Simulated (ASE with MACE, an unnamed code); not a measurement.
# W in place of Co at several sites of (10-13) twin boundary in hcp Co with 11 % W, 2 of 8 solute atoms at the boundaries (70 atoms): runs compared

Aim: make W in place of Co at several sites of (10-13) twin boundary in hcp Co with 11 % W, 2 of 8 solute atoms at the boundaries (70 atoms), relax each, and compare their energies.

Computed with the unnamed code: Kohn-Sham DFT, PBE, PAW (set soft_2), plane waves.

## (1) The cell as built

The cell holds 70 atoms: 62 Co and 8 W. Cell: a = 8.600 Å, b = 5.046 Å, c = 20.799 Å, α = 90.0°, β = 90.0°, γ = 116.1°. It derives from Co and W. Two grains of Co, mirror images, two boundaries a cell, the joint chosen and relaxed with the MACE-MP-0b2 potential; the cell scaled by Vegard's rule for 8 W among 70 atoms, 2 of them put at random on the 23 sites nearest the other grain and the rest on the 23 sites farthest from it; atoms relaxed with that potential at fixed cell. Lattice constants are starting values near those of PBE. Regions: lower grain, 38 atoms (34 Co and 4 W); upper grain, 32 atoms (28 Co and 4 W).

What the set-up can't give: The cell is under 6 Å thick along one periodic direction, so every atom has periodic images of itself close by, which move with it and show among its neighbours and in g(r). Spin–orbit coupling is left out, which matters for the levels of the heavy elements.

## (2) The reference run

The reference is a single point at the end of the relaxation.

Every defect cell starts from the geometry of this run and is relaxed in the fixed cell.

Its input, with most atom lines left out:

```yaml
crystal:
  lattice:
    - [8.59978, 0.0, 0.0]
    - [-2.22036, 4.53095, 0.0]
    - [0.0, 0.0, 20.79892]
  atoms:
    - { symbol: Co, position: [0.22817, 0.43472, 0.00198], spin: 1.7 }
    - { symbol: Co, position: [0.95905, 0.00849, 0.04483], spin: 1.7 }
    - { symbol: Co, position: [0.48969, 0.32655, 0.05152], spin: 1.7 }
    - { symbol: Co, position: [0.21731, 0.15939, 0.10346], spin: 1.7 }
    - { symbol: Co, position: [0.70966, 0.24095, 0.10928], spin: 1.7 }
    - { symbol: Co, position: [0.43148, 0.06065, 0.15964], spin: 1.7 }
    - { symbol: W, position: [0.96841, 0.21663, 0.16215] }
    [... atom lines 8 to 70 left out ...]
magnetization:
  spin_polarized: true
kpoints:
  mp_grid: { grid: [2, 4, 1] }
hamiltonian:
  xc: pbe
scf:
  occupations: { method: fermi_dirac, width: 0.1 }
  lower_state_search: "off"
output:
  forces: true
  stress: true
  populations: true
  dos:
    method: { smearing: { sigma: 0.08 } }
    de: 0.1
    projected:
      site_lists:
        Co: [Co]
        W: [W]
        lower_grain: [0, 1, 2, 3, 4, 5, 6, 7, 8, 9, 10, 11, 12, 13, 14, 15, 16, 17, 18, 35, 36, 37, 38, 39, 40, 41, 42, 43, 44, 45, 46, 47, 48, 49, 50, 51, 52, 53]
        upper_grain: [19, 20, 21, 22, 23, 24, 25, 26, 27, 28, 29, 30, 31, 32, 33, 34, 54, 55, 56, 57, 58, 59, 60, 61, 62, 63, 64, 65, 66, 67, 68, 69]
  eigenvalues: true
  write_density: true
  write_potential: true
  volumetric_format: npy
```

```
free energy per atom   : -5727.0432 eV/atom
r.m.s. force component : 0.00992 eV/Å
pressure               : 0.5319 GPa
total moment           : 79.34 μB
```

357 levels are partly filled, by over 2 % (on the run's k-points), as in a metal.

## (3) The runs

Each row is one run, on 1 × NVIDIA H100 80GB HBM3 with 6 threads of AMD EPYC 7R13 (Zen 3), shared host. The free energy is the program's total, comparable only between runs with the same functional, potentials and atoms.

```
                                 run  atoms    outcome  ionic steps, all passes  free energy (eV)  time  host memory (GiB)  planned on the GPU (GiB)
           Single point at the start     70  converged                        -       -400892.099  18 s                1.6                        30
                          Relaxation     70  converged                       11       -400893.025  90 s                1.7                        30
Single point at the relaxed geometry     70  converged                        -       -400893.025  23 s                2.5                        33
        W on a site of Co, site Co21     70  converged                        6       -406151.455  65 s                2.4                        33
        W on a site of Co, site Co45     70  converged                        4       -406150.989  61 s                2.4                        33
        W on a site of Co, site Co31     70  converged                        6       -406150.737  77 s                2.4                        33
        W on a site of Co, site Co54     70  converged                        6       -406151.134  61 s                2.3                        33
        W on a site of Co, site Co29     70  converged                        4       -406151.789  42 s                2.4                        33
        W on a site of Co, site Co37     70  converged                        8       -406151.422  97 s                2.4                        33
        W on a site of Co, site Co61     70  converged                        5       -406151.210  43 s                2.4                        33
        W on a site of Co, site Co53     70  converged                        6       -406151.659  50 s                2.4                        33
        W on a site of Co, site Co60     70  converged                        7       -406150.733  60 s                2.4                        33
```

In some runs the program notes that starting moments were not kept.

A closer look about site Co29, the cheapest one, after relaxation: 13 atoms, nearest first, numbered in the order of the input, with positions taken from that point.

| atom | x | y | z | distance (Å) | bonds | moment (μB) |
| --- | --- | --- | --- | --- | --- | --- |
| W29 | 0.02 | -0.02 | 0.01 | 0.03 | 12 | -0.24 |
| Co65 | -2.02 | -1.05 | -0.99 | 2.48 | 12 | 0.91 |
| Co64 | -1.09 | 2.25 | -0.01 | 2.50 | 12 | 1.08 |
| Co26 | 0.90 | 1.85 | 1.42 | 2.50 | 12 | 0.94 |
| Co66 | 1.11 | 1.91 | -1.20 | 2.51 | 12 | 0.42 |
| Co32 | -0.95 | 0.91 | -2.16 | 2.53 | 12 | 1.17 |
| Co61 | 2.04 | -0.45 | 1.42 | 2.53 | 12 | 0.97 |
| Co27 | -2.23 | 0.32 | 1.17 | 2.54 | 12 | 0.86 |
| Co64 | 1.13 | -2.28 | -0.01 | 2.55 | 12 | 1.08 |
| Co31 | 2.22 | -0.36 | -1.21 | 2.56 | 12 | 0.44 |
| Co67 | 0.18 | -1.37 | -2.16 | 2.56 | 12 | 1.16 |
| Co24 | -0.18 | -0.11 | 2.57 | 2.58 | 12 | 1.17 |
| Co62 | -1.11 | -1.99 | 1.22 | 2.59 | 12 | 1.26 |

The column of bonds counts only the pairs Co-Co within 3.02 Å, Co-W within 3.02 Å, W-W within 3.02 Å; other neighbours, such as metal atoms beside each other in a compound, aren't counted, and periodic images can show an atom twice.

## (4) The sites compared

All these cells hold the same atoms, so their energies can be compared with no chemical potential.

```csv
site,neighbours,mean distance (Å),atoms within 6 Å,region,distance to the other part (Å; 6 means 6 or more),energy over the best site (eV),before relaxation (eV),gain on relaxing (eV),moment (μB)
Co29,Co12,2.50,74,upper grain,4.7,0.00,0.00,0.16,73.8
Co53,Co11W,2.56,76,lower grain,2.5,0.13,0.17,0.20,74.0
Co21,Co9W,2.52,72,upper grain,2.3,0.33,0.52,0.34,74.4
Co37,Co8W2,2.52,72,lower grain,2.4,0.37,0.51,0.30,73.5
Co61,Co10W2,2.52,72,upper grain,5.6,0.58,0.75,0.33,75.1
Co54,Co11W,2.50,72,lower grain,2.5,0.66,0.78,0.28,74.7
Co45,Co9W3,2.53,73,lower grain,6.0,0.80,1.26,0.61,75.1
Co31,Co9W3,2.53,72,upper grain,3.8,1.05,1.38,0.48,76.6
Co60,Co9W3,2.53,73,upper grain,4.1,1.06,1.40,0.50,76.1
```

Neighbours are those of the relaxed host within 2.98 Å (Co-Co), 2.98 Å (Co-W); other pairs aren't counted.

## (5) Findings

The cheapest site is Co29 (12 neighbours, Co12, in the upper grain); the dearest, Co60 (12 neighbours, Co9W3, in the upper grain), costs 1.1 eV more. Over 9 sites the energy shows no clear trend with the distance to the other part. Sites with the same first shell differ by up to 0.53 eV, from their geometry, farther neighbours or both. Relaxation gains 0.16 to 0.61 eV and leaves the best site the same.

Caveats: Defects are neutral and interact with their images. In the spin-polarised runs the search for a state of lower energy was switched off. Only 9 of the 62 Co sites were tried; unless symmetry makes the others alike to these, a cheaper one may exist. Sites that ended on different moments differ in electronic state too. The run was spin polarised, started with 62 parallel moments, ending at 79.3 μB in the cell; that starting order needn't be the real material's, and it bears on forces, charges and levels. The host structure and its lattice constant were typed by rule, without a check against the phase diagram.

The DFT runs together took 11 min of wall time.

[Logs are printed without paths, hosts, clocks, repeated set-up lines and the standing remarks that a program may print on its own settings, such as how far it seeks lower states.]

[Hosts, paths, dates, database ids (printed as entryN), source tags and the programs' standing remarks are cut or masked in the printed files.]
